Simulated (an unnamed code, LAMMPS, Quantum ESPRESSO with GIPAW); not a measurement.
# 7Li and 17O NMR of a model of germanate glass

Wanted: shifts and quadrupolar couplings for each kind of site, and the spectra that follow. The system is a germanate glass of 39 atoms, Ge7K6Li6O20.

### Step 1. A classical quench

A disordered network takes many picoseconds of dynamics to form, which is cheap only with a classical potential.

7 GeO2, 3 K2O and 3 Li2O are placed at random in a cube, melted at 3500 K and cooled at 20 K/ps under a pair potential with partial charges, then annealed from 600 K and put through a short minimisation. The parameters are a working set for making starting structures, not a validated force field for this composition.

File glass.data:

```
glass

39 atoms
4 atom types

0 8.2130 xlo xhi
0 8.2130 ylo yhi
0 8.2130 zlo zhi

Masses

1 72.630 # Ge
2 39.098 # K
3 6.940 # Li
4 15.999 # O

Atoms # charge

1 1 2.4000 1.2009 6.2116 4.4278
2 1 2.4000 0.1306 0.6358 7.1496
3 1 2.4000 6.9654 4.4866 4.7167
4 1 2.4000 2.4204 0.1828 7.1854
5 1 2.4000 4.3928 6.3387 6.0635
6 1 2.4000 5.9742 6.3782 7.0291
7 1 2.4000 1.5808 4.3054 0.9129
8 2 0.6000 4.9860 4.1640 7.1118
9 2 0.6000 0.5211 3.6077 6.0903
10 2 0.6000 4.7660 0.7503 2.3122
11 2 0.6000 5.1473 7.0749 2.9462
12 2 0.6000 0.4650 6.5240 8.0813
13 2 0.6000 2.9385 6.3032 2.7814
14 3 0.6000 6.5876 1.7103 2.2764
15 3 0.6000 7.3033 3.8275 7.4584
16 3 0.6000 2.5173 6.2258 0.5693
17 3 0.6000 3.7070 1.2723 0.9137
18 3 0.6000 1.8507 1.4997 5.5487
19 3 0.6000 4.1843 1.8832 5.5289
20 4 -1.2000 6.7994 6.4207 2.2342
21 4 -1.2000 6.2785 2.0061 7.5250
22 4 -1.2000 7.9216 2.7295 3.6959
23 4 -1.2000 1.2225 1.1358 3.8109
24 4 -1.2000 2.6617 4.1240 5.0413
[... 12 lines left out ...]
37 4 -1.2000 2.5039 7.3166 4.8078
38 4 -1.2000 1.6571 4.8767 2.7735
39 4 -1.2000 1.2260 7.3247 1.3127
```

File in.glass:

```
units metal
atom_style charge
boundary p p p
read_data glass.data
pair_style hybrid/overlay coul/dsf 0.25 8.0 pedone 5.5
pair_coeff * * coul/dsf
pair_coeff 1 1 pedone 0 1 1 20 # Ge-Ge
pair_coeff 1 2 pedone 0 1 1 20 # Ge-K
pair_coeff 1 3 pedone 0 1 1 20 # Ge-Li
pair_coeff 1 4 pedone 0.158118 2.29423 2.261313 5 # Ge-O
pair_coeff 2 2 pedone 0 1 1 20 # K-K
pair_coeff 2 3 pedone 0 1 1 20 # K-Li
pair_coeff 2 4 pedone 0.011612 2.062605 3.305308 5 # K-O
pair_coeff 3 3 pedone 0 1 1 20 # Li-Li
pair_coeff 3 4 pedone 0.001114 3.429506 2.68136 1 # Li-O
pair_coeff 4 4 pedone 0.042395 1.379316 3.618701 22 # O-O
neigh_modify every 1 delay 0 check yes one 4000
minimize 1e-6 1e-6 300 3000
reset_timestep 0
timestep 0.001
velocity all create 3500 4019 mom yes rot yes
thermo_style custom step temp pe press vol density
thermo 5000
fix 1 all nvt temp 3500 3500 0.1
run 20000
unfix 1
timestep 0.002
thermo 6666
dump 1 all custom 16000 quench.dump id type xs ys zs
dump_modify 1 sort id
fix 2 all nvt temp 3500 300 0.1
run 80000
unfix 2
undump 1
thermo 2500
fix 3 all npt temp 600 300 0.1 iso 1.0 1.0 1.0
run 15000
unfix 3
fix 4 all box/relax iso 0.0
minimize 1e-10 1e-8 2000 20000
write_dump all custom final.dump id type xs ys zs modify sort id
```

Run with:

```console
> lmp -in in.glass -log none -nocite
```

Numbers of over 12 decimals in the logs are rounded to 6 here.

What it wrote:

```text
LAMMPS
  orthogonal box = (0 0 0) to (8.213 8.213 8.213)
  39 atoms
   Step          Temp          E_pair         E_mol          TotEng         Press
         0   0             -152.27998      0             -152.27998      462618.46
       138   0             -412.6828       0             -412.6828       2899.4392
138 steps with 39 atoms
Minimization stats:
  Stopping criterion = linesearch alpha is zero
  Energy initial, next-to-last, final =
     -152.279978414873  -412.682796843397  -412.682796843397
   Step          Temp          PotEng         Press          Volume        Density
         0   3500          -412.6828       36045.346      553.99452      3.3109735
      5000   3726.1301     -391.57608      57753.055      553.99452      3.3109735
     10000   3267.0153     -391.10983      102877.4       553.99452      3.3109735
     15000   3580.8567     -394.4829       93016.638      553.99452      3.3109735
     20000   3405.235      -398.13943      117618.32      553.99452      3.3109735
20000 steps with 39 atoms
   Step          Temp          PotEng         Press          Volume        Density
     20000   3405.235      -398.13943      117618.32      553.99452      3.3109735
     26664   2626.5603     -398.35753      48516.288      553.99452      3.3109735
     33330   3015.9973     -398.77363      101884.23      553.99452      3.3109735
     39996   2878.6447     -396.85728      85807.395      553.99452      3.3109735
     46662   2600.5108     -399.15226      37912.014      553.99452      3.3109735
     53328   1950.3633     -403.81254      68608.76       553.99452      3.3109735
     59994   1668.158      -404.35814      43390.838      553.99452      3.3109735
     66660   1557.1167     -404.78015      49991.404      553.99452      3.3109735
     73326   1096.3453     -408.33482      8606.9812      553.99452      3.3109735
     79992   1408.2527     -409.08726      29211.675      553.99452      3.3109735
     86658   658.4992      -411.21094      34906.926      553.99452      3.3109735
     93324   642.79749     -412.01727     -11307.253      553.99452      3.3109735
     99990   292.79002     -413.76612     -3367.8258      553.99452      3.3109735
    100000   273.24123     -413.6878      -19328.519      553.99452      3.3109735
80000 steps with 39 atoms
   Step          Temp          PotEng         Press          Volume        Density
    100000   273.24123     -413.6878      -19328.519      553.99452      3.3109735
    102500   564.05811     -412.33858     -3978.2163      596.61094      3.0744679
    105000   483.74883     -412.38468     -12014.208      603.63682      3.0386834
    107500   461.64343     -412.70411     -8810.2957      583.32171      3.1445104
    110000   321.09068     -412.80816      6496.9709      583.63873      3.1428024
    112500   358.05172     -412.91441      4746.7193      591.02588      3.1035209
    115000   371.76469     -413.28901      15230.232      574.38766      3.1934203
15000 steps with 39 atoms
WARNING: Energy due to 1 extra global DOFs will be included in minimizer energies
   Step          Temp          PotEng         Press          Volume        Density
    115000   371.76469     -413.28901      15230.232      574.38766      3.1934203
    115013   371.76469     -413.295        13886.966      575.04646      3.1897617
13 steps with 39 atoms
Minimization stats:
  Stopping criterion = linesearch alpha is zero
  Energy initial, next-to-last, final =
     -413.289010139857  -413.294999844196  -413.294999844196
```

### Step 2. DFT relaxation

NMR parameters follow bond lengths and angles closely, so the start is relaxed by DFT first. Cell and atoms are free.

This step: DFT, PBE, plane waves, PAW, scalar-relativistic, relaxation; PAW set soft_1 (unnamed code).

File input.yaml:

```yaml
crystal:
  lattice:
    - [8.3157414515, 0.0, 0.0]
    - [0.0, 8.3157414515, 0.0]
    - [0.0, 0.0, 8.3157414515]
  atoms:
    - { symbol: Ge, position: [0.184668, 0.771772, 0.271008] }
    - { symbol: Ge, position: [0.740427, 0.079507, 0.780836] }
    - { symbol: Ge, position: [0.731059, 0.518703, 0.301175] }
    - { symbol: Ge, position: [0.921398, 0.067763, 0.206797] }
    - { symbol: Ge, position: [0.50045, 0.286478, 0.051398] }
    - { symbol: Ge, position: [0.282509, 0.59736, 0.920218] }
    - { symbol: Ge, position: [0.985572, 0.276271, 0.517464] }
    - { symbol: K, position: [0.487327, 0.277024, 0.477382] }
    - { symbol: K, position: [0.559971, 0.826525, 0.070382] }
    - { symbol: K, position: [0.85486, 0.843604, 0.523436] }
    - { symbol: K, position: [0.153038, 0.183524, 0.900579] }
    - { symbol: K, position: [0.730965, 0.613421, 0.772264] }
    - { symbol: K, position: [0.322776, 0.019017, 0.661455] }
    - { symbol: Li, position: [0.252628, 0.0673, 0.308197] }
    - { symbol: Li, position: [0.171569, 0.564681, 0.630169] }
    - { symbol: Li, position: [0.953497, 0.741346, 0.978545] }
    - { symbol: Li, position: [0.943904, 0.450231, 0.026009] }
    - { symbol: Li, position: [0.571133, 0.902923, 0.41134] }
    - { symbol: Li, position: [0.43226, 0.72979, 0.5319] }
    - { symbol: O, position: [0.272681, 0.667103, 0.114007] }
    - { symbol: O, position: [0.374388, 0.149682, 0.132531] }
    - { symbol: O, position: [0.061158, 0.916898, 0.172586] }
    - { symbol: O, position: [0.395523, 0.427832, 0.947709] }
    - { symbol: O, position: [0.60258, 0.395683, 0.189297] }
    - { symbol: O, position: [0.848813, 0.39166, 0.419327] }
    - { symbol: O, position: [0.09, 0.561524, 0.874025] }
    - { symbol: O, position: [0.617961, 0.023817, 0.626355] }
    - { symbol: O, position: [0.333853, 0.870772, 0.367863] }
    - { symbol: O, position: [0.830194, 0.920051, 0.869625] }
    - { symbol: O, position: [0.173861, 0.31835, 0.587432] }
    - { symbol: O, position: [0.093124, 0.671571, 0.425732] }
    - { symbol: O, position: [0.366468, 0.71789, 0.7724] }
    - { symbol: O, position: [0.941265, 0.236371, 0.10173] }
    - { symbol: O, position: [0.746874, 0.000185, 0.262505] }
    - { symbol: O, position: [0.005762, 0.111556, 0.394694] }
    - { symbol: O, position: [0.618124, 0.624193, 0.429766] }
    - { symbol: O, position: [0.627592, 0.189341, 0.915283] }
    - { symbol: O, position: [0.826215, 0.62048, 0.146318] }
    - { symbol: O, position: [0.881122, 0.20896, 0.691417] }
  symmetry: { detect: false }
kpoints:
  mp_grid: { grid: [2, 2, 2] }
scf:
  occupations: { method: fermi_dirac, width: 0.05 }
hamiltonian:
  xc: pbe
  pseudopotentials: { kind: paw, paw: { folder: soft_1 } }
output:
  forces: true
  stress: true
relax:
  f_tol: 0.04
  max_steps: 160
  escape_saddle: false
  cell: { stress_tol: 0.4, fix: [] }
```

Run with:

```console
> dft run input.yaml --threads 4 --pin off --max-ram 14336MiB --backend cpu --events-out ev --progress --plain --runs-dir out
```

What it wrote:

```text
Engine: dft, aarch64-unknown-linux-gnu
Pseudopotentials: kind: paw
Pseudopotential: Ge, paw, valence charge 14, recommended cutoff 420 eV (normal), soft_1/Ge.paw
Pseudopotential: K, paw, valence charge 9, recommended cutoff 420 eV (normal), soft_1/K.paw
Pseudopotential: Li, paw, valence charge 3, recommended cutoff 420 eV (normal), soft_1/Li.paw
Pseudopotential: O, paw, valence charge 6, recommended cutoff 420 eV (normal), soft_1/O.paw
Functional definition: PBE
  parameter kappa = 0.804
  parameter beta = 0.066725
  exchange = pbe_x(kappa = kappa, mu = beta*pi^2/3)
  correlation = pbe_c(beta = beta)
Crystal: 39 atoms, lattice volume = 575.046 Å³
Basis set: ecut = 420 eV, 11123 PW (Γ), exchange–correlation on 120×120×120 points (8 copies of the dense FFT grid, shifted against one another)
Bands: 184, of which v1, the nominal top of the filled ones, is band 145 counted from 1 (144 counted from 0)
Symmetry: 1 space group operations
k-points: 8
Non-local potential: Ge, projectors of the file, l = 0: 2, l = 1: 2, l = 2: 3, l = 3: 1
Non-local potential: K, projectors of the file, l = 0: 3, l = 1: 2, l = 2: 2
Non-local potential: Li, projectors of the file, l = 0: 3, l = 1: 2, l = 2: 1
Non-local potential: O, projectors of the file, l = 0: 2, l = 1: 2, l = 2: 1
PAW form: soft (Blöchl's): semilocal exchange-correlation on the pseudo side does not see the compensation charge
PAW one-centre angular grid: Ge, 590 points (default); XC on 64 Gauss nodes
PAW one-centre angular grid: K, 110 points (default); XC on 64 Gauss nodes
PAW one-centre angular grid: Li, 110 points (default); XC on 96 Gauss nodes
PAW one-centre angular grid: O, 110 points (default); XC on 64 Gauss nodes
Initial density: superposition of atomic densities (chi_scale 0.1, normalization cell, long waves kept (reshape's long-wave potential 0.59 eV rms))
Initial wavefunctions: pseudopotential atomic-orbital guess
Functional: x = pbe(κ = 0.804, μ = 0.219515), c = pbe(β = 0.066725)
SCF iter   1: F=—  HF=-51895.405821 eV  |F-HF|=—  |Δ(HF+E_count)|=         —  Δρ=7.71e-2  dr2=4.08e1  ethr=3.10e-3  ⟨swp⟩=7.0  Hψ=6889  notcnv=0  defer=127
preconditioner: auto → Resta (q_TF=auto, 2.434 Å⁻¹)  ε∞=3.0  [insulator: Δε(μ)=1.526 eV  Ē_g=18.032 eV  σ=0.050 eV  W_gap=1.00  n_scr=146 (ndim 8)  ℏωp=25.3 eV  f_vac=0.031  D(μ)=0.00/eV (n_scr^D=0)  ε∞_Penn≈3.0]
SCF iter   2: F=—  HF=-51884.010814 eV  |F-HF|=—  |Δ(HF+E_count)|=    1.14e1  Δρ=3.82e-2  dr2=9.33e0  ethr=3.10e-3  ⟨swp⟩=3.0  Hψ=2914  notcnv=0  defer=259
SCF iter   3: F=—  HF=-51881.624220 eV  |F-HF|=—  |Δ(HF+E_count)|=    2.39e0  Δρ=1.98e-2  dr2=2.35e0  ethr=3.10e-3  ⟨swp⟩=3.8  Hψ=2763  notcnv=0  defer=259
SCF iter   4: F=—  HF=-51881.202140 eV  |F-HF|=—  |Δ(HF+E_count)|=   4.22e-1  Δρ=5.96e-3  dr2=1.97e-1  ethr=8.10e-4  ⟨swp⟩=3.8  Hψ=2083  notcnv=0  defer=260
SCF iter   5: F=—  HF=-51881.249426 eV  |F-HF|=—  |Δ(HF+E_count)|=   4.73e-2  Δρ=2.49e-3  dr2=3.17e-2  ethr=6.80e-5  ⟨swp⟩=2.6  Hψ=2600  notcnv=0  defer=265
SCF iter   6: F=—  HF=-51881.255456 eV  |F-HF|=—  |Δ(HF+E_count)|=   6.03e-3  Δρ=1.03e-3  dr2=5.98e-3  ethr=1.09e-5  ⟨swp⟩=2.1  Hψ=2319  notcnv=0  defer=265
SCF iter   7: F=—  HF=-51881.258446 eV  |F-HF|=—  |Δ(HF+E_count)|=   2.99e-3  Δρ=3.74e-4  dr2=9.47e-4  ethr=2.06e-6  ⟨swp⟩=2.0  Hψ=1970  notcnv=0  defer=265
SCF iter   8: F=—  HF=-51881.259291 eV  |F-HF|=—  |Δ(HF+E_count)|=   8.45e-4  Δρ=1.24e-4  dr2=1.13e-4  ethr=3.26e-7  ⟨swp⟩=2.0  Hψ=2271  notcnv=0  defer=265
SCF iter   9: F=—  HF=-51881.259491 eV  |F-HF|=—  |Δ(HF+E_count)|=   2.00e-4  Δρ=5.85e-5  dr2=2.26e-5  ethr=3.88e-8  ⟨swp⟩=2.0  Hψ=2271  notcnv=0  defer=265
SCF iter  10: F=—  HF=-51881.259196 eV  |F-HF|=—  |Δ(HF+E_count)|=   2.95e-4  Δρ=5.23e-5  dr2=1.31e-5  ethr=7.80e-9  ⟨swp⟩=2.0  Hψ=2624  notcnv=0  defer=265
[...]
E_xc         = -2795.676419
  E_vxc        = -3340.837684  (∫ρ·V_xc dr)
  E_paw        = -22238.255730  (= ΣΔE_a)
  E_vpaw       = -3277.967143  (= ΣTr[D̂ρ^β])
  E_aug_tail   = 0.016854  (compensation charges beyond the density's cutoff)
  E_ewald      = -15589.071900
  E_smearing   = -0.000000  (= −TS)
  E_closure    = 0.000000  (closes the sum)
  Σ components = -51888.086095   (vs F -51888.086095, Δ=0.00e0)
--- Forces (eV/Å), atoms counted from 1 ---
  atom   1  Ge    -0.01561580     0.00919144     0.01006970
  atom   2  Ge     0.02747898     0.00137720    -0.00167729
  atom   3  Ge     0.00837680     0.03182685     0.01708298
  atom   4  Ge     0.01965412    -0.00829828     0.00222530
  atom   5  Ge    -0.01491154    -0.00606772    -0.02146788
  atom   6  Ge    -0.00729343    -0.00287025    -0.00869486
  atom   7  Ge     0.00039477    -0.03094148    -0.01755161
  atom   8  K      0.00116466     0.00944797     0.00579041
  atom   9  K     -0.00340201     0.00000577     0.02386812
  atom  10  K     -0.01515266    -0.00545550    -0.00931998
  atom  11  K     -0.01172107     0.02340310     0.01536702
  atom  12  K      0.02253045    -0.00980702     0.01595353
  atom  13  K     -0.00726146    -0.01637234    -0.01319848
  atom  14  Li     0.01176141     0.00922356    -0.01301907
[...]
atom  35  O     -0.01839844     0.00406628     0.01098691
  atom  36  O     -0.00681764    -0.00394870    -0.00183933
  atom  37  O     -0.00573609     0.01506775     0.00055259
  atom  38  O      0.00644253    -0.01754690     0.00155933
  atom  39  O     -0.00100212     0.00753375     0.01438028
  max |Σ_I F_I| component: 5.16e-5 eV/Å
--- Stress (GPa, compression-positive) ---
       -0.031941       0.028240       0.001941
        0.028251      -0.038096      -0.006073
        0.001927      -0.006069      -0.066330
  P = ⅓ Tr σ = -0.0455 GPa (-0.455 kbar)
--- Relaxed structure (27 steps of the walk, 25 accepted, 2 SCFs on fresh bases) ---
  F+E_penalty+E_count = -51888.08609465 eV   max|allowed force component| = 3.700e-2 eV/Å   (the final SCF, on the basis selected at the relaxed cell)
  cell:  # Å, volume = 611.4130 Å³
    - [8.884666, 0.352648, -0.043530]
    - [0.352648, 8.597661, 0.378001]
    - [-0.043530, 0.378001, 8.034178]
  atoms:
    - { symbol: Ge, position: [0.196135, 0.781063, 0.201513] }
    - { symbol: Ge, position: [0.720468, 0.076192, 0.774820] }
    - { symbol: Ge, position: [0.718224, 0.495900, 0.308991] }
    - { symbol: Ge, position: [0.930219, 0.078306, 0.223591] }
    - { symbol: Ge, position: [0.511857, 0.292625, 0.059529] }
    - { symbol: Ge, position: [0.266005, 0.595320, 0.882323] }
    - { symbol: Ge, position: [0.988391, 0.242317, 0.539523] }
    - { symbol: K, position: [0.466581, 0.370920, 0.609963] }
    - { symbol: K, position: [0.555928, 0.851167, 0.116711] }
    - { symbol: K, position: [0.815763, 0.796433, 0.532930] }
    - { symbol: K, position: [0.151618, 0.209169, 0.916651] }
    - { symbol: K, position: [0.816999, 0.465022, 0.861870] }
    - { symbol: K, position: [0.311198, -0.042995, 0.658966] }
    - { symbol: Li, position: [0.258202, 0.083737, 0.287795] }
    - { symbol: Li, position: [0.159044, 0.531746, 0.525099] }
    - { symbol: Li, position: [0.874866, 0.796613, 1.050787] }
    - { symbol: Li, position: [1.020361, 0.483173, 0.157512] }
    - { symbol: Li, position: [0.629934, 1.128166, 0.376276] }
    - { symbol: Li, position: [0.410223, 0.698021, 0.469867] }
    - { symbol: O, position: [0.291375, 0.762944, 0.000458868] }
    - { symbol: O, position: [0.388138, 0.158035, 0.127310] }
    - { symbol: O, position: [0.043062, 0.925010, 0.121680] }
    - { symbol: O, position: [0.438625, 0.466463, 0.936489] }
    - { symbol: O, position: [0.607911, 0.337161, 0.248000] }
    - { symbol: O, position: [0.853794, 0.401489, 0.468829] }
    - { symbol: O, position: [0.096618, 0.520159, 0.931948] }
    - { symbol: O, position: [0.596189, 0.085725, 0.602787] }
    - { symbol: O, position: [0.317477, 0.869282, 0.331887] }
    - { symbol: O, position: [0.759211, 0.887039, 0.865384] }
    - { symbol: O, position: [0.160608, 0.309338, 0.590268] }
    - { symbol: O, position: [0.135973, 0.609697, 0.299649] }
    - { symbol: O, position: [0.290072, 0.646596, 0.666997] }
    - { symbol: O, position: [0.954859, 0.263028, 0.132950] }
    - { symbol: O, position: [0.761765, -0.00268659, 0.267043] }
    - { symbol: O, position: [0.038930, 0.075864, 0.423074] }
    - { symbol: O, position: [0.600100, 0.609163, 0.431012] }
    - { symbol: O, position: [0.643269, 0.225216, 0.907176] }
    - { symbol: O, position: [0.806183, 0.598807, 0.147508] }
    - { symbol: O, position: [0.901393, 0.159935, 0.725991] }
[key lines of the parts left out:]
SCF converged after 4 iterations
Free energy (F): -51888.086095 eV
Fermi energy:    4.764123 eV
```

Wall time 7 min (4 threads of Arm Neoverse V2, shared host); peak memory 2.6 GiB.

Step by step (22 of 29):

| step | energy less that of the first step (eV) | largest force component (eV/Å) | pressure (GPa) | volume (Å³) |
| --- | --- | --- | --- | --- |
| 1 | 0.0000 | 4.6570 | 8.39 | 575.05 |
| 2 | -3.2798 | 1.6235 | 3.80 | 584.35 |
| 4 | -5.1125 | 0.5386 | 0.28 | 589.94 |
| 5 | -5.3622 | 0.3301 | -0.33 | 595.71 |
| 6 | -5.5476 | 0.2741 | -0.22 | 597.80 |
| 8 | -5.8787 | 0.3771 | -0.22 | 596.33 |
| 9 | -5.9988 | 0.4757 | 0.36 | 591.90 |
| 10 | -6.0818 | 0.3968 | -0.35 | 590.91 |
| 12 | -6.2288 | 0.3008 | 0.09 | 586.87 |
| 13 | -6.3020 | 0.3569 | 0.04 | 589.84 |
| 14 | -6.3357 | 0.2159 | -0.09 | 591.07 |
| 16 | -6.4509 | 0.2334 | -0.03 | 592.00 |
| 17 | -6.5179 | 0.1505 | 0.01 | 592.93 |
| 18 | -6.5588 | 0.1920 | -0.02 | 598.46 |
| 20 | -6.5849 | 0.1338 | -0.04 | 600.82 |
| 21 | -6.5957 | 0.0936 | -0.02 | 602.18 |
| 22 | -6.5970 | 0.1267 | -0.05 | 604.06 |
| 24 | -6.6100 | 0.1359 | 0.05 | 602.80 |
| 25 | -6.6175 | 0.0276 | 0.02 | 603.24 |
| 26* | -6.7981 | 0.0393 | 0.36 | 603.24 |
| 28 | -6.8107 | 0.0373 | -0.05 | 611.41 |
| 29* | -6.8269 | 0.0370 | -0.05 | 611.41 |

Relaxation steps marked * repeat the geometry before them on a plane-wave basis chosen anew for their cell, so energy and pressure can jump there. Other such steps can lie between the rows shown. Relaxation steps 19, 24 were tried and not accepted.

| cell as run | before | after | change |
| --- | --- | --- | --- |
| a (Å) | 8.316 | 8.892 | +6.9 % |
| b (Å) | 8.316 | 8.613 | +3.6 % |
| c (Å) | 8.316 | 8.043 | -3.3 % |
| α (°) | 90.00 | 84.81 | -5.8 % |
| β (°) | 90.00 | 90.48 | +0.5 % |
| γ (°) | 90.00 | 85.40 | -5.1 % |
| volume (Å³/atom) | 14.74 | 15.68 | +6.3 % |

The atoms that moved most (Å, as changes of fractional coordinates times the final cell):

| atom | dx | dy | dz | length |
| --- | --- | --- | --- | --- |
| Li18 | 0.603 | 1.944 | -0.199 | 2.045 |
| K12 | 0.708 | -1.212 | 0.660 | 1.551 |
| K8 | -0.157 | 0.850 | 1.102 | 1.400 |
| Li17 | 0.685 | 0.360 | 1.066 | 1.317 |
| O32 | -0.699 | -0.680 | -0.870 | 1.307 |
| O31 | 0.364 | -0.565 | -1.038 | 1.237 |
| O20 | 0.205 | 0.788 | -0.877 | 1.196 |
| Li16 | -0.682 | 0.475 | 0.605 | 1.028 |

Final coordinates:

```xyz
39
Lattice="8.8847 0.3526 -0.0435 0.3526 8.5977 0.3780 -0.0435 0.3780 8.0342" Properties=species:S:1:pos:R:3 pbc="T T T"
Ge    2.0093    6.8607    1.9057
Ge    6.3943    1.2020    6.2225
Ge    6.5426    4.6337    2.6387
Ge    8.2826    1.0858    1.7855
Ge    4.6483    2.7189    0.5666
Ge    2.5349    5.5457    7.3022
Ge    8.8435    2.6359    4.3832
K     4.2497    3.5841    5.0205
K     5.2343    7.5582    1.2352
K     7.5054    7.3366    4.5472
K     1.3809    2.1983    7.4370
K     7.3852    4.6120    7.0646
K     2.7210   -0.0108    5.2644
Li    2.3110    0.9198    2.3326
Li    1.5777    4.8264    4.4128
Li    8.0081    7.5547    8.7052
Li    9.2291    4.5735    1.4037
Li    5.9782   10.0640    3.4221
Li    3.8704    6.3236    4.0210
O     2.8578    6.6625    0.2794
O     3.4987    1.5437    1.0657
O     0.7035    8.0141    1.3254
O     4.0208    4.5192    7.6811
O     5.5092    3.2069    2.0935
O     7.7068    3.9302    3.8813
O     1.0013    4.8585    7.6798
O     5.3009    1.1751    4.8494
O     3.1128    7.7112    2.9812
O     7.0205    8.2213    7.2549
O     1.5103    2.9393    4.8523
O     1.4100    5.4032    2.6320
O     2.7762    5.9136    5.5906
O     8.5706    2.6484    1.1260
O     6.7555    0.3465    2.1113
O     0.3542    0.8259    3.4260
O     5.5277    5.6119    3.6670
O     5.7552    2.5061    7.3455
O     7.3674    5.4884    1.3764
O     8.0334    1.9674    5.8540
```

(Continued in part 2 of 3.)

[Banner, clock, file and message-heading lines were taken out of the pw.x and gipaw.x logs.]

[Logs are printed without paths, hosts, clocks, repeated set-up lines and the standing remarks that a program may print on its own settings, such as how far it seeks lower states.]

[Hosts, paths, dates, database ids (printed as entryN), source tags and the programs' standing remarks are cut or masked in the printed files.]

[Where a shifted k mesh is named, it is that of the shielding runs; field gradients and relaxations by the unnamed code can have run on the unshifted mesh.]

[This study's Quantum ESPRESSO runs used a patched development version (8.0dev).]
